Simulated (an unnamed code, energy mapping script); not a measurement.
# MnH2O2 monolayer: J from the energies of magnetic orders, part 2 of 2

Aim: the exchange couplings of MnH2O2 monolayer from the energies of a few collinear orders, and the ordering temperature that they give.

PBE with U on Mn d by linear response, ortho-atomic projectors; plane waves, U on orthogonalised atomic orbitals unless named otherwise, collinear spin, no spin–orbit coupling.

So far. Step 10 (Order 7: parallel, cell D of 20 atoms): The run ends ferromagnetic. For each magnetic atom its energy differs from the parallel run of the first cell by -0.02 meV, an error that one common reference would have brought in. Step 11 (Run 8 (compensated ++−−; cell D, 20 atoms)): The run ends antiferromagnetic, 3.29 meV a magnetic atom below the parallel order of its cell.

**12. Run 9 (uncompensated +++−; cell D, 20 atoms)**

This order reverses 2 of the 6 neighbours at 3.25 Å, 3 of the 6 neighbours at 5.63 Å and 2 of the 6 neighbours at 6.50 Å, counted for an average magnetic atom.

input.yaml reads:

```yaml
crystal:
  lattice:
    - [3.250000253, 0.0, 0.0]
    - [-6.500000504, 11.258331124, 0.0]
    - [0.0, 0.0, 18.99616]
  atoms:
    - { symbol: Mn, position: [0.0, 0.0, 0.5], spin: 4.5 }
    - { symbol: Mn, position: [0.0, 0.25, 0.5], spin: 4.5 }
    - { symbol: Mn, position: [0.0, 0.5, 0.5], spin: 4.5 }
    - { symbol: Mn, position: [0.0, 0.75, 0.5], spin: -4.5 }
    - { symbol: O, position: [0.666666667, 0.083333333, 0.553299] }
    - { symbol: O, position: [0.666666667, 0.333333333, 0.553299] }
    - { symbol: O, position: [0.666666667, 0.583333333, 0.553299] }
    - { symbol: O, position: [0.666666667, 0.833333333, 0.553299] }
    - { symbol: O, position: [0.333333333, 0.166666667, 0.446701] }
    - { symbol: O, position: [0.333333333, 0.416666667, 0.446701] }
    - { symbol: O, position: [0.333333333, 0.666666667, 0.446701] }
    - { symbol: O, position: [0.333333333, 0.916666667, 0.446701] }
    - { symbol: H, position: [0.333333333, 0.166666667, 0.394817] }
    - { symbol: H, position: [0.333333333, 0.416666667, 0.394817] }
    - { symbol: H, position: [0.333333333, 0.666666667, 0.394817] }
    - { symbol: H, position: [0.333333333, 0.916666667, 0.394817] }
    - { symbol: H, position: [0.666666667, 0.083333333, 0.605183] }
    - { symbol: H, position: [0.666666667, 0.333333333, 0.605183] }
    - { symbol: H, position: [0.666666667, 0.583333333, 0.605183] }
    - { symbol: H, position: [0.666666667, 0.833333333, 0.605183] }
magnetization:
  spin_polarized: true
kpoints:
  mp_grid: { grid: [10, 5, 1] }
hamiltonian:
  xc: pbe
  hubbard:
    sites:
      - { species: Mn, l: d, u_eff: 6.27 }
      - { site: 0, l: d, u_eff: 6.27, starting_ns: [{ spin: up, occupation_matrix: mn1_major }, { spin: down, occupation_matrix: mn1_minor }] }
      - { site: 1, l: d, u_eff: 6.27, starting_ns: [{ spin: up, occupation_matrix: mn1_major }, { spin: down, occupation_matrix: mn1_minor }] }
      - { site: 2, l: d, u_eff: 6.27, starting_ns: [{ spin: up, occupation_matrix: mn1_major }, { spin: down, occupation_matrix: mn1_minor }] }
      - { site: 3, l: d, u_eff: 6.27, starting_ns: [{ spin: up, occupation_matrix: mn1_minor }, { spin: down, occupation_matrix: mn1_major }] }
    projectors: ortho-atomic
    occupation_matrices:
      mn1_major:
        matrix:
          - [0.997, 0.0, 0.0, 0.0, 0.0]
          - [0.0, 0.997, 0.0, 0.0, 0.003]
          - [0.0, 0.0, 0.997, 0.003, 0.0]
          - [0.0, 0.0, 0.003, 0.995, 0.0]
          - [0.0, 0.003, 0.0, 0.0, 0.995]
      mn1_minor:
        matrix:
          - [0.012, 0.0, 0.0, 0.0, 0.0]
          - [0.0, 0.062, 0.0, 0.0, -0.034]
          - [0.0, 0.0, 0.062, -0.034, 0.0]
          - [0.0, 0.0, -0.034, 0.05, 0.0]
          - [0.0, -0.034, 0.0, 0.0, 0.05]
scf:
  occupations: { method: fermi_dirac, width: 0.05 }
output:
  eigenvalues: true
```

On the command line:

```bash
> dft run input.yaml --threads 4 --pin off --max-ram 8192MiB --backend cpu --events-out ev --progress --plain --runs-dir out
```

It took 76 s on 4 threads of Arm Neoverse V1, shared host; peak memory 2.8 GiB.

The run ends ferrimagnetic, 2.70 meV a magnetic atom below the parallel order of its cell.

**13. The fit**

Each energy difference is a sum of couplings weighted by the pairs that the order reverses. A few near shells are fitted to the differences by least squares. Energies are those extrapolated to zero occupation width, not the free energies F.

Energies from the parallel order of the same cell:

```tsv
order	atoms	energy (meV a magnetic atom)	moments (μB)	moments kept as typed	opposed neighbours at 3.25, 5.63, 6.50 Å
parallel in cell A	10	0.00	4.23	yes	0, 0, 0
compensated +− in cell A	10	-4.22	4.23	yes	4, 4, 0
parallel in cell B	15	0.00	4.23	yes	0, 0, 0
uncompensated ++− in cell B	15	-3.59	4.23	yes	2.67, 4, 2.67
parallel in cell C	15	0.00	4.23	yes	0, 0, 0
uncompensated ++− in cell C	15	-5.19	4.23	yes	4, 0, 4
parallel in cell D	20	0.00	4.23	yes	0, 0, 0
compensated ++−− in cell D	20	-3.29	4.23	yes	2, 4, 4
uncompensated +++− in cell D	20	-2.70	4.23 to 4.23	yes	2, 3, 2
```

Couplings from the energies, with E = −Σ J e·e over ordered pairs:

```tsv
pair	distance (Å)	neighbours	J (meV)
Mn–Mn	3.25	6	-0.510
Mn–Mn	5.63	6	-0.0174
Mn–Mn	6.50	6	-0.139
```

Adding the shell at 8.60 Å gives -0.51, -0.016, -0.14 and -0.0027 meV and a mean-field temperature of 14.3 K.

Limits of this fit: couplings between layers, chains or clusters are absent from the fit or under 2 % of the largest, so temperatures below mark short-range order.

In mean field these couplings order at 14.2 K, and give a Curie–Weiss temperature of -30.9 K.

**14. Monte Carlo**

Mean field ignores fluctuations and overstates the ordering temperature, so the model is also sampled. The heat capacity peaks where order sets in.

Classical unit spins with these couplings on 22×14×1 copies of a cell that holds the lowest order (924 spins), heat-bath sweeps, cooled from random directions, 978 sweeps to settle and 2935 measured at each temperature, averaged over 4 runs.

```tsv
T (K)	heat capacity (k_B a spin)
1.71	1.08
2.92	1.13
4.75	1.37
5.96	2.03
6.57	2.08
7.18	1.47
9.00	0.91
10.2	0.66
11.4	0.55
12.6	0.44
14.5	0.36
15.7	0.31
```

The smoothed heat capacity has a broad peak at 6.3 K. An isotropic layer has no long-range order above 0 K, so no order parameter is shown.

**15. Beside the first set of runs**

The first set of orders, under PBE+U (4 eV), took 18 min of CPU time summed over its finished orders (seed run apart), these 19 min, beside 15 min for the response run.

```tsv
quantity	this set	first set
J at 3.25 Å, meV	-0.510	-1.09
J at 5.63 Å, meV	-0.0174	-0.0232
J at 6.50 Å, meV	-0.139	-0.213
ordering temperature, mean field, K	14.2	29.1
heat-capacity peak, Monte Carlo, K	6.3	12.2
```

The coupling that led in the first set goes from -1.09 to -0.510 meV.

**16. Results**

```
lowest order tried                    : uncompensated ++− in cell C
largest fitted value, Mn–Mn at 3.25 Å : -0.510 meV
ordering temperature, mean field      : 14.2 K
heat-capacity peak, Monte Carlo       : 6.3 K
```

In words: Of the orders tried, MnH2O2 monolayer prefers the order “uncompensated ++− in cell C” under PBE+U (6.27 eV, computed), with 4 of 6 neighbours at 3.25 Å, 0 of 6 neighbours at 5.63 Å and 4 of 6 neighbours at 6.50 Å opposed. The model's best pattern is not among the orders that were run. The coupling at 3.25 Å is 0.47 times that of the first set, at 1.9 times the CPU time. The largest fitted coupling is the Mn–Mn pair at 3.25 Å, antiferromagnetic at -0.51 meV, across a ligand at about 99°. With 5 differences for 3 couplings the fit misses by 0.0100 meV at most, a small part of the spread. In the fitted orders moments change by up to 0.19 % against the parallel run of the same cell, so their size stays put. The fitted couplings above 2 % of the largest link the moments within layers only, where isotropic couplings give no order above 0 K. The peak at 6.3 K marks where short-range order sets in on this finite lattice; real ordering needs anisotropy. The Curie–Weiss temperature is 4.9 times the peak temperature in size, a mark of frustration.

[Logs and program files are shortened in this print: banners, set-up blocks, solver, clock and traceback lines can be left out without a mark of their own.]

[Logs are printed without paths, hosts, clocks, repeated set-up lines and the standing remarks that a program may print on its own settings, such as how far it seeks lower states.]

[Hosts, paths, dates, database ids (printed as entryN), source tags and the programs' standing remarks are cut or masked in the printed files.]

[Where a cell is said to come from a database of computed structures, the database is the Materials Project.]
